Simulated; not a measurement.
# Te2As (built on the sites of a database entry of BiO2): phonon inputs changed

Aim: a phonon run on Te2As (built on the sites of a database entry of BiO2) at the usual settings, then tests of other inputs against it.

Calculated with an electronic-structure code; DFT LDA, scalar-relativistic, plane waves, PAW.

Most raw output is cut from this account.

The structure was built from a prototype and need not be the compound's stable phase.

## (1) Starting point

Symmetry: Fm-3m, No. 225, cubic system. The conventional cell has a = 6.936 Å, b = 6.936 Å, c = 6.936 Å, α = 90.00°, β = 90.00°, γ = 90.00°. Nearest to As lie 8 Te at 3.00 Å. Nearest to Te lie 4 As at 3.00 Å. Farther neighbours and most contacts between anions are not listed.

## (2) Zone-centre response

The cell comes from relaxations at this level that are not shown. The zone centre comes first: it holds the modes that light can see, as far as symmetry allows. No field response is asked, since the mesh shows no gap.

Contents of input.yaml:

```yaml
crystal:
  lattice:
    - [0.0, 3.4682328996, 3.4682328996]
    - [3.4682328996, 0.0, 3.4682328996]
    - [3.4682328996, 3.4682328996, 0.0]
  atoms:
    - { symbol: As, position: [0.0, 0.0, 0.0] }
    - { symbol: Te, position: [0.75, 0.75, 0.75] }
    - { symbol: Te, position: [0.25, 0.25, 0.25] }
kpoints:
  mp_grid: { grid: [10, 10, 10] }
hamiltonian:
  xc: lda
scf:
  occupations: { method: methfessel_paxton, width: 0.15 }
output:
  eigenvalues: true
phonons:
  method: dfpt
```

Launch:

```sh
$ dft run input.yaml --threads 8 --pin off --max-ram 14336MiB --backend cpu --events-out ev --progress --plain --runs-dir out
```

Elapsed: 11 s, on 8 threads of Arm Neoverse V1, shared host; peak memory 1 GiB; 81 s of CPU time.

This step gave:

```yaml
volume_per_atom: 27.81 Å³
gap_on_the_k_mesh: 0 eV
sum_rule_residual_before_enforcement: 4.45e-5 eV/Å²
point_group: m-3m
highest_optical_mode_at_the_zone_centre_no_lo_to_term: 84.47 cm⁻¹
lowest_optical_zone_centre_mode: 50.11 cm⁻¹
```

Patterns of degenerate modes are one choice out of their space. The modes at Γ (shares of kinetic energy by element, %):

```csv
mode,frequency (cm⁻¹),symmetry,As %,Te %
1,0.0,acoustic,23,77
2,0.0,acoustic,23,77
3,0.0,acoustic,23,77
4,50.1,T1u,77,23
5,50.1,T1u,77,23
6,50.1,T1u,77,23
7,84.5,T2g,0,100
8,84.5,T2g,0,100
9,84.5,T2g,0,100
```

Displacements in mode 4 (50.1 cm⁻¹), the largest set to 1:
```
As1  0.00  0.00  1.00
Te2  0.00  0.00 -0.29
Te3  0.00  0.00 -0.29
```

Displacements in mode 8 (84.5 cm⁻¹), the largest set to 1:
```
As1  0.00  0.00  0.00
Te2  0.00 -0.58 -1.00
Te3  0.00  0.58  1.00
```

Before it was imposed, the acoustic sum rule was missed by 4.4e-5 eV/Å². Small misses are needed for a sound result but don't prove that mesh and cutoff are converged. The lowest optical mode is real, 50.1 cm⁻¹.

## (3) The dispersion

Stability and thermal properties need the whole zone. Linear response on a 2×2×2 q mesh gives force constants as far as a supercell of that size would.

input.yaml, as its differences from that of step 2:

```diff
@@ -19 +19,8 @@
   method: dfpt
+  qmesh: [2, 2, 2]
+  temperatures: { t_max: 1000, t_step: 50 }
+  qpath:
+    path:
+      - [[0.0, 0.0, 0.0], [0.5, 0.0, 0.5], [0.625, 0.25, 0.625]]
+      - [[0.375, 0.375, 0.75], [0.0, 0.0, 0.0], [0.5, 0.5, 0.5], [0.5, 0.25, 0.75], [0.5, 0.0, 0.5]]
+    npoints: 10
```

Wall time 52 s (8 threads); peak memory 1.8 GiB; 6.6 min of CPU time.

Numbers from this step:

```
sum-rule residual before enforcement                    : 4.79e-5 eV/Å²
lowest frequency on the path                            : -72.46 cm⁻¹
highest frequency on the path or at a solved wavevector : 108.3 cm⁻¹
lowest mode on the q mesh (acoustic modes at Γ apart)   : -72.46 cm⁻¹
```

Frequencies (cm⁻¹) solved at each irreducible wavevector; negative means imaginary. Frequencies by wavevector, by row:

```csv
q in reciprocal lattice units,star,mode 1,mode 2,mode 3,mode 4,mode 5,mode 6,mode 7,mode 8,mode 9
0 0 0,1,0,0,0,50.1,50.1,50.1,84.5,84.5,84.5
0 0 -0.5,4,-51.2,-38.3,-38.3,25.7,25.7,49.3,49.3,75,92
0 -0.5 -0.5,3,-72.5,-61.2,-61.2,43.5,43.5,62.9,87,87,108.3
```

Symmetry leaves 3 wavevectors to solve. The lowest mode among them, the acoustic zeros apart, lies at q = (0, -0.5, -0.5) and is imaginary, 72.5i cm⁻¹, so the energy falls along it.

## (4) Test: the unrelaxed cell

The change under test: the unrelaxed cell. Away from rest the second derivatives are not those of a minimum. Against the base run the input also has a cap on SCF iterations.

input.yaml, as its differences from that of step 3:

```diff
@@ -2,5 +2,5 @@
   lattice:
-    - [0.0, 3.4682328996, 3.4682328996]
-    - [3.4682328996, 0.0, 3.4682328996]
-    - [3.4682328996, 3.4682328996, 0.0]
+    - [0.0, 3.23219, 3.23219]
+    - [3.23219, 0.0, 3.23219]
+    - [3.23219, 3.23219, 0.0]
   atoms:
@@ -15,2 +15,3 @@
   occupations: { method: methfessel_paxton, width: 0.15 }
+  max_iter: 90
 output:
```

The job ended after 40 s (8 threads; peak memory 1.6 GiB).

The run finished. A setting was moved off its sound value on purpose, so it serves as a test and not as the result.

The fault put into the input: phonons at the unrelaxed input cell.

## (5) Test: Fermi-Dirac smearing 0.25 eV

The change under test: Fermi-Dirac smearing 0.25 eV. Smearing changes how the states near the Fermi level or the gap screen a displacement.

input.yaml, the sections that differ from step 4:

```yaml
crystal:
  lattice:
    - [0.0, 3.4682328996, 3.4682328996]
    - [3.4682328996, 0.0, 3.4682328996]
    - [3.4682328996, 3.4682328996, 0.0]
  atoms:
    - { symbol: As, position: [0.0, 0.0, 0.0] }
    - { symbol: Te, position: [0.75, 0.75, 0.75] }
    - { symbol: Te, position: [0.25, 0.25, 0.25] }
scf:
  occupations: { method: fermi_dirac, width: 0.25 }
# kpoints, hamiltonian, output, phonons: as in step 4
```

Run time: 57 s. Hardware: 8 threads; peak memory 1.9 GiB; 7.2 min of CPU time.

Numbers from this step:

```yaml
sum_rule_residual_before_enforcement: 1.99e-4 eV/Å²
lowest_frequency_on_the_path: -61.91 cm⁻¹
highest_frequency_on_the_path_or_at_a_solved_wavevector: 102.7 cm⁻¹
highest_optical_mode_at_the_zone_centre_no_lo_to_term: 82.24 cm⁻¹
lowest_optical_zone_centre_mode: 36.43 cm⁻¹
lowest_mode_on_the_q_mesh_acoustic_modes_at_gamma_apart: -61.91 cm⁻¹
```

Frequencies (cm⁻¹) solved at each irreducible wavevector; negative means imaginary. Frequencies by wavevector, by row:

```csv
q in reciprocal lattice units,star,mode 1,mode 2,mode 3,mode 4,mode 5,mode 6,mode 7,mode 8,mode 9
0 0 0,1,0,0,0,36.4,36.4,36.4,82.2,82.2,82.2
0 0 -0.5,4,-48.9,-36,-36,31.5,31.5,50.6,50.6,70.7,85
0 -0.5 -0.5,3,-61.9,-61.9,-58.4,34.7,34.7,50.8,90.3,90.3,102.7
```

Patterns of degenerate modes are one choice out of their space. Modes at Γ, with each element's share of the kinetic energy:

```csv
mode,frequency (cm⁻¹),symmetry,As %,Te %
1,0.0,acoustic,23,77
2,0.0,acoustic,23,77
3,0.0,acoustic,23,77
4,36.4,T1u,77,23
5,36.4,T1u,77,23
6,36.4,T1u,77,23
7,82.2,T2g,0,100
8,82.2,T2g,0,100
9,82.2,T2g,0,100
```

Displacements in mode 6 (36.4 cm⁻¹), the largest set to 1:
```
As1  0.22  1.00 -0.65
Te2 -0.07 -0.29  0.19
Te3 -0.07 -0.29  0.19
```

Displacements in mode 7 (82.2 cm⁻¹), the largest set to 1:
```
As1  0.00  0.00  0.00
Te2 -0.06 -0.06  1.00
Te3  0.06  0.06 -1.00
```

With Fermi-Dirac smearing 0.25 eV the modes on the same q mesh, paired by rank, move by up to 13.7 cm⁻¹.

Between step 3 and this run (occupations Fermi-Dirac and smearing width 0.25 eV) the value for the highest frequency on the path or at a solved wavevector moves from 108 cm⁻¹ to 103 cm⁻¹ (-5 %).

## (6) Summary of results

| Property | Result |
| --- | --- |
| highest optical mode at the zone centre (no LO-TO term), base | 84.5 cm⁻¹ |
| lowest optical zone-centre mode, base | 50.1 cm⁻¹ |
| highest optical mode at the zone centre (no LO-TO term), Fermi-Dirac smearing 0.25 eV | 82.2 cm⁻¹ |
| lowest optical zone-centre mode, Fermi-Dirac smearing 0.25 eV | 36.4 cm⁻¹ |

**Reading.** Of the tests that ran, the largest move (86.1 cm⁻¹) comes with the unrelaxed cell. With the unrelaxed cell the modes on the same q mesh, paired by rank, move by up to 86.1 cm⁻¹, and the result is not to be trusted. With Fermi-Dirac smearing 0.25 eV the modes on the same q mesh, paired by rank, move by up to 13.7 cm⁻¹. The base run itself has imaginary modes: it ran to its end, but the structure is not a minimum. With no gap, or one that is small against the smearing, the frequencies hang on the k mesh and the smearing, most of all near Kohn anomalies. The phonon runs are without spin polarisation, although the cell has an odd electron count. Spin-orbit coupling is left out, which can matter for the heavy elements here. A phonon run warned that its eigensolver left some bands unconverged in a pass. The starting cell was built on a prototype and not taken from a measurement, so the phase need not exist. These are harmonic frequencies at zero temperature: anharmonic shifts, linewidths and thermal expansion are left out.

[Logs are printed without paths, hosts, clocks, repeated set-up lines and the standing remarks that a program may print on its own settings, such as how far it seeks lower states.]

[Hosts, paths, dates, database ids (printed as entryN), source tags and the programs' standing remarks are cut or masked in the printed files.]
